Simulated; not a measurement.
## What other settings do to the phonons of HfGe (model cell, started as layered BN type)

Which inputs matter for the phonons of HfGe (model cell, started as layered BN type), and which break the run?

Calculated with an electronic-structure code; DFT PBEsol, scalar-relativistic, plane waves, norm-conserving pseudopotentials.

The structure was built from a prototype and need not be the compound's stable phase.

## (1) The starting structure

The structure is hexagonal, space group P6_3/mmc (No. 194). The conventional cell has a = 4.582 Å, b = 4.582 Å, c = 5.277 Å, α = 90.00°, β = 90.00°, γ = 120.00°. Nearest to Hf lie 5 Ge at 2.64 to 2.65 Å. Nearest to Ge lie 5 Hf at 2.64 to 2.65 Å. Farther neighbours are not listed.

## (2) Linear response at the zone centre

The cell comes from relaxations at this level that are not shown. The zone centre is the only wavevector solved here; it holds the modes that light can see, as far as symmetry allows. No field response is asked, since the mesh shows no gap.

input.yaml

```yaml
crystal:
  lattice:
    - [4.5819897329, -3.063e-06, 0.0]
    - [-2.2909922138, 3.9681210401, 0.0]
    - [0.0, 0.0, 5.2774181256]
  atoms:
    - { symbol: Hf, position: [0.3333333333, 0.6666666667, 0.25] }
    - { symbol: Hf, position: [0.6666666667, 0.3333333333, 0.75] }
    - { symbol: Ge, position: [0.6666666667, 0.3333333333, 0.25] }
    - { symbol: Ge, position: [0.3333333333, 0.6666666667, 0.75] }
kpoints:
  mp_grid: { grid: [12, 12, 6] }
hamiltonian:
  xc: pbesol
  pseudopotentials: { kind: nc }
scf:
  occupations: { method: methfessel_paxton, width: 0.15 }
output:
  eigenvalues: true
phonons:
  method: dfpt
```

Run with:

```
$ dft run input.yaml --threads 4 --pin off --max-ram 7168MiB --backend cpu --events-out ev --progress --plain --runs-dir out
```

Numbers of over 12 decimals in the logs are rounded to 6 here.

The program printed:

```text
Engine: dft, aarch64-unknown-linux-gnu
Pseudopotentials: kind: nc
Pseudopotential: Hf, nc, valence charge 12, recommended cutoff 789.130201 eV (normal), Hf.nc.paw (PseudoDojo's, or run here from an input of PseudoDojo's: the run reads no file of this project's for it)
Pseudopotential: Ge, nc, valence charge 14, recommended cutoff 1061.244064 eV (normal), Ge.nc.paw (PseudoDojo's, or run here from an input of PseudoDojo's: the run reads no file of this project's for it)
Functional definition: PBEsol
  exchange = pbesol_x
  correlation = pbesol_c
Crystal: 4 atoms, lattice volume = 95.953 Å³
Basis set: ecut = 1061.244064 eV, 7433 PW (Γ), exchange–correlation on 100×100×120 points (8 copies of the dense FFT grid, shifted against one another)
Bands: 32, of which v1, the nominal top of the filled ones, is band 26 counted from 1 (25 counted from 0)
Symmetry: 24 space group operations
k-points: 242 of 864 (irreducible under 2 space group operations, time reversal used)
Non-local potential: Hf, projectors of the file, l = 0: 2, l = 1: 2, l = 2: 2, l = 3: 2
Non-local potential: Ge, projectors of the file, l = 0: 2, l = 1: 2, l = 2: 2
Initial density: superposition of atomic densities (chi_scale 0.1, normalization cell, long waves kept (reshape's long-wave potential 0.00 eV rms))
Initial wavefunctions: pseudopotential atomic-orbital guess
Functional: x = pbesol(κ = 0.804, μ = 0.123457), c = pbesol(β = 0.046)
SCF iter   1: F=—  HF=-7924.596298 eV  |F-HF|=—  |Δ(HF+E_count)|=         —  Δρ=4.79e-2  dr2=1.76e0  ethr=3.10e-3  ⟨swp⟩=6.4  Hψ=34962  notcnv=0
preconditioner: auto → Kerker (q_TF=auto, 2.463 Å⁻¹)  [metal: Δε(μ)=0.094 eV  Ē_g=16.129 eV  σ=0.150 eV  W_gap=0.47  n_scr=22 (ndim 8)  ℏωp=22.7 eV  f_vac=0.001  D(μ)=0.55/eV (n_scr^D=0)]
SCF iter   2: F=—  HF=-7924.128368 eV  |F-HF|=—  |Δ(HF+E_count)|=   4.68e-1  S|Δr|=    0.00e0  Δρ=2.71e-2  dr2=7.09e-1  ethr=3.10e-3  ⟨swp⟩=1.5  Hψ=10438  notcnv=0  defer=40
SCF iter   3: F=—  HF=-7923.953651 eV  |F-HF|=—  |Δ(HF+E_count)|=   1.75e-1  S|Δr|=    0.00e0  Δρ=9.55e-3  dr2=8.46e-2  ethr=1.36e-3  ⟨swp⟩=2.0  Hψ=12854  notcnv=0  defer=105
SCF iter   4: F=—  HF=-7923.945785 eV  |F-HF|=—  |Δ(HF+E_count)|=   7.87e-3  S|Δr|=    0.00e0  Δρ=9.88e-3  dr2=4.12e-2  ethr=1.63e-4  ⟨swp⟩=3.0  Hψ=14096  notcnv=0  defer=105
SCF iter   5: F=—  HF=-7923.927685 eV  |F-HF|=—  |Δ(HF+E_count)|=   1.81e-2  S|Δr|=    0.00e0  Δρ=9.76e-4  dr2=1.97e-3  ethr=7.93e-5  ⟨swp⟩=2.2  Hψ=12351  notcnv=0  defer=148
SCF iter   6: F=—  HF=-7923.927662 eV  |F-HF|=—  |Δ(HF+E_count)|=   2.31e-5  S|Δr|=    0.00e0  Δρ=3.57e-4  dr2=1.62e-4  ethr=3.78e-6  ⟨swp⟩=2.5  Hψ=13917  notcnv=0  defer=267
SCF iter   7: F=—  HF=-7923.927707 eV  |F-HF|=—  |Δ(HF+E_count)|=   4.50e-5  S|Δr|=    0.00e0  Δρ=6.90e-5  dr2=4.72e-6  ethr=3.11e-7  ⟨swp⟩=2.4  Hψ=12399  notcnv=0  defer=267
SCF iter   8: F=—  HF=-7923.927614 eV  |F-HF|=—  |Δ(HF+E_count)|=   9.31e-5  S|Δr|=    0.00e0  Δρ=1.43e-5  dr2=1.32e-7  ethr=9.08e-9  ⟨swp⟩=2.7  Hψ=14481  notcnv=0  defer=341
SCF iter   9: F=—  HF=-7923.927614 eV  |F-HF|=—  |Δ(HF+E_count)|=   1.48e-8  S|Δr|=    0.00e0  Δρ=2.62e-6  dr2=6.64e-9  ethr=2.54e-10  ⟨swp⟩=2.9  Hψ=15215  notcnv=0  defer=341
SCF iter  10: F=—  HF=-7923.927614 eV  |F-HF|=—  |Δ(HF+E_count)|=   2.01e-9  S|Δr|=    0.00e0  Δρ=8.86e-7  dr2=5.17e-10  ethr=1.28e-11  ⟨swp⟩=2.6  Hψ=13508  notcnv=0  defer=341
SCF iter  11: F=—  HF=-7923.927614 eV  |F-HF|=—  |Δ(HF+E_count)|=  2.14e-10  S|Δr|=    0.00e0  Δρ=1.13e-7  dr2=1.06e-11  ethr=1.00e-12  ⟨swp⟩=2.2  Hψ=12364  notcnv=0  defer=341
SCF iter  12: F=-7923.927614 eV  HF=-7923.927614 eV  |F-HF|=9.09e-13  |Δ(HF+E_count)|=  1.36e-11  S|Δr|=    0.00e0  Δρ=2.60e-8  dr2=3.73e-13  ethr=1.00e-12  ⟨swp⟩=15.1  Hψ=48177  notcnv=0
SCF 1 converged in 12 iterations: F = -7923.927614 eV  dr2 = 3.73e-13
DFPT response loops at Γ: preconditioner auto → Kerker (q_TF=auto, 2.463 Å⁻¹) (partly filled bands, converged f_vac=0.037); β = 1.00, the filter's whole step (`scf.mixing.beta` (0.50) is not read by the response loops under this deck's `scf.mixing.preconditioner`; to damp them name `kerker` or `kerker_dos`, under which they read `scf.mixing.beta`, and type it under 1.00, their step now; both keys bind the ground state too); Broyden in place of MSR1
the run's response loops start from zero, take more passes and end by a threshold: the memory limit or budget leaves too little room for the subspace of the ground state's own states beside the solves, or none could be made (phonons.method)
SCF converged after 12 iterations
Stability not checked: this state was not tested for a lower state beside it, because cold or Methfessel-Paxton smearing, or corrected tetrahedra, fill the levels in a way that the test cannot read (fill_not_monotonic; see scf.lower_state_search)
Free energy (F): -7923.927614 eV
Harris-Foulkes:  -7923.927614 eV  (|F-HF|=9.09e-13)
Internal energy: -7923.927035 eV  (E = F + TS)
E sigma→0 (E₀):  -7923.927469 eV
Entropy (-TS):   -0.000578 eV (-0.145 meV/atom)
Fermi energy:    10.373869 eV
--- Per-component energies (eV) ---
  E_band       = -601.716673
  E_kinetic    = 4424.685901
  E_local      = -5564.842440  (includes V_loc(G=0)·N_el)
  E_nonlocal   = -2415.425566
  E_hartree    = 2119.463683
  E_xc         = -1945.580067
  E_vxc        = -1285.061898  (∫ρ·V_xc dr)
  E_ewald      = -4542.228547
  E_smearing   = -0.000578  (= −TS)
  E_closure    = -0.000000  (closes the sum)
  Σ components = -7923.927614   (vs F -7923.927614, Δ=0.00e0)
--- Band table (eV; the first three rows and the last of 242) ---
  k-point 0: bands = [... 22 lower, 8.4991, 8.8073, 8.8073, 10.8353, 10.8353, 11.8321, 13.2464, 13.2549, ... 2 higher]
  k-point 1: bands = [... 22 lower, 8.4239, 8.6303, 8.6303, 10.8722, 11.2193, 11.2193, 12.9108, 13.4272, ... 2 higher]
  k-point 2: bands = [... 22 lower, 8.2877, 8.3644, 8.3644, 9.1948, 12.0653, 12.0653, 13.2066, 13.5539, ... 2 higher]
  k-point 241: bands = [... 22 lower, 8.4388, 8.4388, 9.2364, 9.2364, 11.5176, 11.5176, 12.9414, 12.9414, ... 2 higher]
--- Phonons (Γ-DFPT): 4 representative perturbations + reference, on 242 of 864 k-points (Σ response iterations 32) ---
  k mesh reduced under 2 symmetry operations, with k and −k counted as one. Each operation leaves every solved perturbation unchanged. A smaller set is not used because it would not reduce the number of displacements times k-points to solve
  ASR residual: 4.513e-4 → 0.000e0 eV/Å²; symmetrization residual: 4.133e-4 eV/Å²
  ASR residual per site (eV/Å²): 1.11e-4 1.11e-4 4.51e-4 4.51e-4
  Γ frequencies (cm⁻¹): 0.00 0.00 0.00 78.18 84.06 84.06 211.09 211.09 213.77 215.27 215.27 255.29
  non-analytic LO–TO correction: not included (Born effective charges unavailable; polar crystals: no LO–TO splitting at Γ)
```

Wall time 13 min (4 threads of Arm Neoverse V1, shared host); peak memory 6.3 GiB; 50 min of CPU time.

The column dr2 measures how far the density is from self-consistency, as an energy; F and HF (Harris–Foulkes) agree once it is small.

This step gave:

```yaml
volume_per_atom: 23.99 Å³
gap_on_the_k_mesh: 0 eV
sum_rule_residual_before_enforcement: 4.51e-4 eV/Å²
point_group: 6/mmm
highest_optical_mode_at_the_zone_centre_no_lo_to_term: 255.3 cm⁻¹
lowest_optical_zone_centre_mode: 78.18 cm⁻¹
```

Patterns of degenerate modes are one choice out of their space. The modes at Γ (shares of kinetic energy by element, %):

```tsv
mode	frequency (cm⁻¹)	symmetry	Hf %	Ge %
1	0.0	acoustic	71	29
2	0.0	acoustic	71	29
3	0.0	acoustic	71	29
4	78.2	B1g	76	24
5	84.1	E2g	78	22
6	84.1	E2g	78	22
7	211.1	E2g	22	78
8	211.1	E2g	22	78
9	213.8	A2u	29	71
10	215.3	E1u	29	71
11	215.3	E1u	29	71
12	255.3	B1g	24	76
```

Displacements in mode 4 (78.2 cm⁻¹), the largest set to 1:
```
Hf1  0.00  0.00  1.00
Hf2  0.00  0.00 -1.00
Ge3  0.00  0.00 -0.87
Ge4  0.00  0.00  0.87
```

Displacements in mode 7 (211.1 cm⁻¹), the largest set to 1:
```
Hf1 -0.34  0.00  0.00
Hf2  0.34  0.00  0.00
Ge3  1.00  0.00  0.00
Ge4 -1.00  0.00  0.00
```

Before it was imposed, the acoustic sum rule was missed by 4.5e-4 eV/Å². Small misses are needed for a sound result but don't prove that mesh and cutoff are converged. The lowest optical mode is real, 78.2 cm⁻¹.

## (3) Test: Raman by displacements

The change under test: Raman by displacements. Against the base run the input also has a cap on SCF iterations.

input.yaml: that of step 2 with these lines changed.

```diff
@@ -17,2 +17,3 @@
   occupations: { method: methfessel_paxton, width: 0.15 }
+  max_iter: 90
 output:
@@ -20,2 +21,4 @@
 phonons:
-  method: dfpt
+  method: fd
+  supercell: [1, 1, 1]
+  raman: true
```

The program printed:

```text
Error: invalid value for `phonons.raman`: set with method: fd — Raman tensors are formed of the response to a field inside a basis, which finite displacements do not solve; remove raman or use method: dfpt
```

It took 0.01 s on 4 threads; peak memory 0.07 GiB.

The program refused the input before any cycle.

The program's message: “Error: invalid value for `phonons.raman`: set with method: fd — Raman tensors are formed of the response to a field inside a basis, which finite displacements do not solve; remove raman or use method: …”

The fault put into the input: Raman tensors asked of finite displacements.

## (4) Test: listed wavevectors

The change under test: listed wavevectors. Wavevectors can be solved one by one, with no interpolation.

input.yaml: that of step 3 with these lines changed.

```diff
@@ -17,3 +17,2 @@
   occupations: { method: methfessel_paxton, width: 0.15 }
-  max_iter: 90
 output:
@@ -21,4 +20,3 @@
 phonons:
-  method: fd
-  supercell: [1, 1, 1]
-  raman: true
+  method: dfpt
+  qpoints: [[0.5, 0, 0], [0.5, 0.5, 0], [0.25, 0, 0]]
```

The program printed:

```text
Engine: dft, aarch64-unknown-linux-gnu
Pseudopotentials: kind: nc
Pseudopotential: Hf, nc, valence charge 12, recommended cutoff 789.130201 eV (normal), Hf.nc.paw (PseudoDojo's, or run here from an input of PseudoDojo's: the run reads no file of this project's for it)
Pseudopotential: Ge, nc, valence charge 14, recommended cutoff 1061.244064 eV (normal), Ge.nc.paw (PseudoDojo's, or run here from an input of PseudoDojo's: the run reads no file of this project's for it)
Functional definition: PBEsol
  exchange = pbesol_x
  correlation = pbesol_c
Crystal: 4 atoms, lattice volume = 95.953 Å³
Basis set: ecut = 1061.244064 eV, 7433 PW (Γ), exchange–correlation on 100×100×120 points (8 copies of the dense FFT grid, shifted against one another)
Bands: 32, of which v1, the nominal top of the filled ones, is band 26 counted from 1 (25 counted from 0)
Symmetry: 24 space group operations
k-points: 76 of 864
Non-local potential: Hf, projectors of the file, l = 0: 2, l = 1: 2, l = 2: 2, l = 3: 2
Non-local potential: Ge, projectors of the file, l = 0: 2, l = 1: 2, l = 2: 2
Initial density: superposition of atomic densities (chi_scale 0.1, normalization cell, long waves kept (reshape's long-wave potential 0.00 eV rms))
Initial wavefunctions: pseudopotential atomic-orbital guess
Functional: x = pbesol(κ = 0.804, μ = 0.123457), c = pbesol(β = 0.046)
SCF iter   1: F=—  HF=-7924.597876 eV  |F-HF|=—  |Δ(HF+E_count)|=         —  Δρ=4.79e-2  dr2=1.77e0  ethr=3.10e-3  ⟨swp⟩=6.5  Hψ=10931  notcnv=0
preconditioner: auto → Kerker (q_TF=auto, 2.463 Å⁻¹)  [metal: Δε(μ)=0.094 eV  Ē_g=16.129 eV  σ=0.150 eV  W_gap=0.47  n_scr=22 (ndim 8)  ℏωp=22.7 eV  f_vac=0.001  D(μ)=0.55/eV (n_scr^D=0)]
SCF iter   2: F=—  HF=-7924.130457 eV  |F-HF|=—  |Δ(HF+E_count)|=   4.67e-1  S|Δr|=    0.00e0  Δρ=2.69e-2  dr2=7.03e-1  ethr=3.10e-3  ⟨swp⟩=1.6  Hψ=3407  notcnv=0  defer=15
SCF iter   3: F=—  HF=-7923.951321 eV  |F-HF|=—  |Δ(HF+E_count)|=   1.79e-1  S|Δr|=    0.00e0  Δρ=8.82e-3  dr2=8.04e-2  ethr=1.35e-3  ⟨swp⟩=2.0  Hψ=4051  notcnv=0  defer=38
SCF iter   4: F=—  HF=-7923.939284 eV  |F-HF|=—  |Δ(HF+E_count)|=   1.20e-2  S|Δr|=    0.00e0  Δρ=8.02e-3  dr2=2.86e-2  ethr=1.55e-4  ⟨swp⟩=2.8  Hψ=4226  notcnv=0  defer=38
SCF iter   5: F=—  HF=-7923.927832 eV  |F-HF|=—  |Δ(HF+E_count)|=   1.15e-2  S|Δr|=    0.00e0  Δρ=1.36e-3  dr2=2.02e-3  ethr=5.49e-5  ⟨swp⟩=2.2  Hψ=4126  notcnv=0  defer=46
SCF iter   6: F=—  HF=-7923.927667 eV  |F-HF|=—  |Δ(HF+E_count)|=   1.65e-4  S|Δr|=    0.00e0  Δρ=4.05e-4  dr2=1.85e-4  ethr=3.88e-6  ⟨swp⟩=2.4  Hψ=4242  notcnv=0  defer=53
SCF iter   7: F=—  HF=-7923.927689 eV  |F-HF|=—  |Δ(HF+E_count)|=   2.23e-5  S|Δr|=    0.00e0  Δρ=6.99e-5  dr2=5.01e-6  ethr=3.57e-7  ⟨swp⟩=2.5  Hψ=3925  notcnv=0  defer=53
SCF iter   8: F=—  HF=-7923.927614 eV  |F-HF|=—  |Δ(HF+E_count)|=   7.54e-5  S|Δr|=    0.00e0  Δρ=1.24e-5  dr2=1.61e-7  ethr=9.63e-9  ⟨swp⟩=2.7  Hψ=4717  notcnv=0  defer=103
SCF iter   9: F=—  HF=-7923.927614 eV  |F-HF|=—  |Δ(HF+E_count)|=   6.55e-8  S|Δr|=    0.00e0  Δρ=2.12e-6  dr2=4.66e-9  ethr=3.09e-10  ⟨swp⟩=2.9  Hψ=4529  notcnv=0  defer=103
SCF iter  10: F=—  HF=-7923.927614 eV  |F-HF|=—  |Δ(HF+E_count)|=   4.54e-9  S|Δr|=    0.00e0  Δρ=9.52e-7  dr2=4.91e-10  ethr=8.96e-12  ⟨swp⟩=2.7  Hψ=4403  notcnv=0  defer=103
SCF iter  11: F=-7923.927614 eV  HF=-7923.927614 eV  |F-HF|=7.28e-12  |Δ(HF+E_count)|=  6.46e-11  S|Δr|=    0.00e0  Δρ=1.03e-7  dr2=6.48e-12  ethr=1.00e-12  ⟨swp⟩=14.8  Hψ=18345  notcnv=0
SCF 1 converged in 11 iterations: F = -7923.927614 eV  dr2 = 6.48e-12
NSCF: frozen V_eff on 76 k-points
NSCF: frozen V_eff on 296 k-points
DFPT response loops at q = (0, 0, 0) (fractional): preconditioner auto → Kerker (q_TF=auto, 2.463 Å⁻¹) (partly filled bands, converged f_vac=0.037); β = 1.00, the filter's whole step (`scf.mixing.beta` (0.50) is not read by the response loops under this deck's `scf.mixing.preconditioner`; to damp them name `kerker` or `kerker_dos`, under which they read `scf.mixing.beta`, and type it under 1.00, their step now; both keys bind the ground state too); Broyden in place of MSR1
the response loops of the zone centre start from zero, take more passes and end by a threshold: the memory limit or budget leaves too little room for the subspace of the ground state's own states beside the solves, or none could be made (phonons.method)
NSCF: frozen V_eff on 592 k-points
DFPT response loops at q = (0.5, 0, 0) (fractional): mixed as the last ones told, above
phonons.qpoints, q = [0.5, 0, 0]: its response loops start from zero, take more passes and end by a threshold: the memory limit or budget leaves too little room for the subspace of the ground state's own states beside the solves, or none could be made (phonons.method)
```

Elapsed: 11 min, on 4 threads; peak memory 5.3 GiB.

The run was cut off at the time limit after its SCF cycle had converged; no result of it is taken.

The program's message: “Warning: RAYON_NUM_THREADS=4 ignor”

## (5) Results

| Item | Value |
| --- | --- |
| highest optical mode at the zone centre (no LO-TO term), base | 255 cm⁻¹ |
| lowest optical zone-centre mode, base | 78.2 cm⁻¹ |

What this shows: With Raman by displacements the run was refused at the start: Raman tensors asked of finite displacements. With listed wavevectors the run was stopped at its time limit after 641 s, which says nothing on the setting. With no gap, or one that is small against the smearing, the frequencies hang on the k mesh and the smearing, most of all near Kohn anomalies. Spin-orbit coupling is left out, which can matter for the heavy elements here. The starting cell was built on a prototype and not taken from a measurement, so the phase need not exist. These are harmonic frequencies at zero temperature: anharmonic shifts, linewidths and thermal expansion are left out.

[Logs are printed without paths, hosts, clocks, repeated set-up lines and the standing remarks that a program may print on its own settings, such as how far it seeks lower states.]

[Hosts, paths, dates, database ids (printed as entryN), source tags and the programs' standing remarks are cut or masked in the printed files.]
